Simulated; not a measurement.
```
SiTe2 monolayer (2H): phonons and vibrational spectra
1.0
     3.50972    0.00000    0.00000
    -1.75486    3.03951    0.00000
     0.00000    0.00000   31.00000
Si Te
1 2
Direct
  0.33333 0.66667 0.32258
  0.66667 0.33333 0.38374
  0.66667 0.33333 0.26142
# method: DFT PBEsol, scalar-relativistic, plane waves, PAW; PAW set soft_1
# program: unnamed code
# settings of one run: cutoff 420 eV, 18×18×1 k-mesh, 6×6×1 q-mesh, Methfessel-Paxton occupations, smearing width 0.2 eV, PAW set soft 1
# cost: 4 runs, 34 min in all on 4 threads of Arm Neoverse V1, shared host (the runs of this entry)
# notes: Values taken over the cell’s volume include its vacuum. The program’s warnings: eigensolver not converged, symmetry narrowed by fft grid and vibrations at or below zero. With no gap, or one that is small against the smearing, the frequencies hang on the k mesh and the smearing, most of all near Kohn anomalies. In a sheet or slab the interpolated bending branch near Γ is rough, since the rotational sum rule isn’t imposed. Spin-orbit coupling is left out, which can matter for the heavy elements here. The PAW files were made for PBE and serve the other functionals too. A phonon run warned that its eigensolver left some bands unconverged in a pass. [rest of the remark cut]
# space group after relaxation (within 0.01 Å): P-6m2
# area per atom: 3.56 Å²
# electronic character: no gap on this mesh
# highest optical mode at the zone centre (no LO-TO term): 194 cm⁻¹
# lowest optical zone-centre mode: 62.0 cm⁻¹
# lowest mode on the q mesh (acoustic modes at Γ apart): -10.2 cm⁻¹
# highest frequency on the path or at a solved wavevector: 258 cm⁻¹
# imaginary modes on the 6×6×1 q mesh: yes
```

[Logs are printed without paths, hosts, clocks, repeated set-up lines and the standing remarks that a program may print on its own settings, such as how far it seeks lower states.]

[Hosts, paths, dates, database ids (printed as entryN), source tags and the programs' standing remarks are cut or masked in the printed files.]
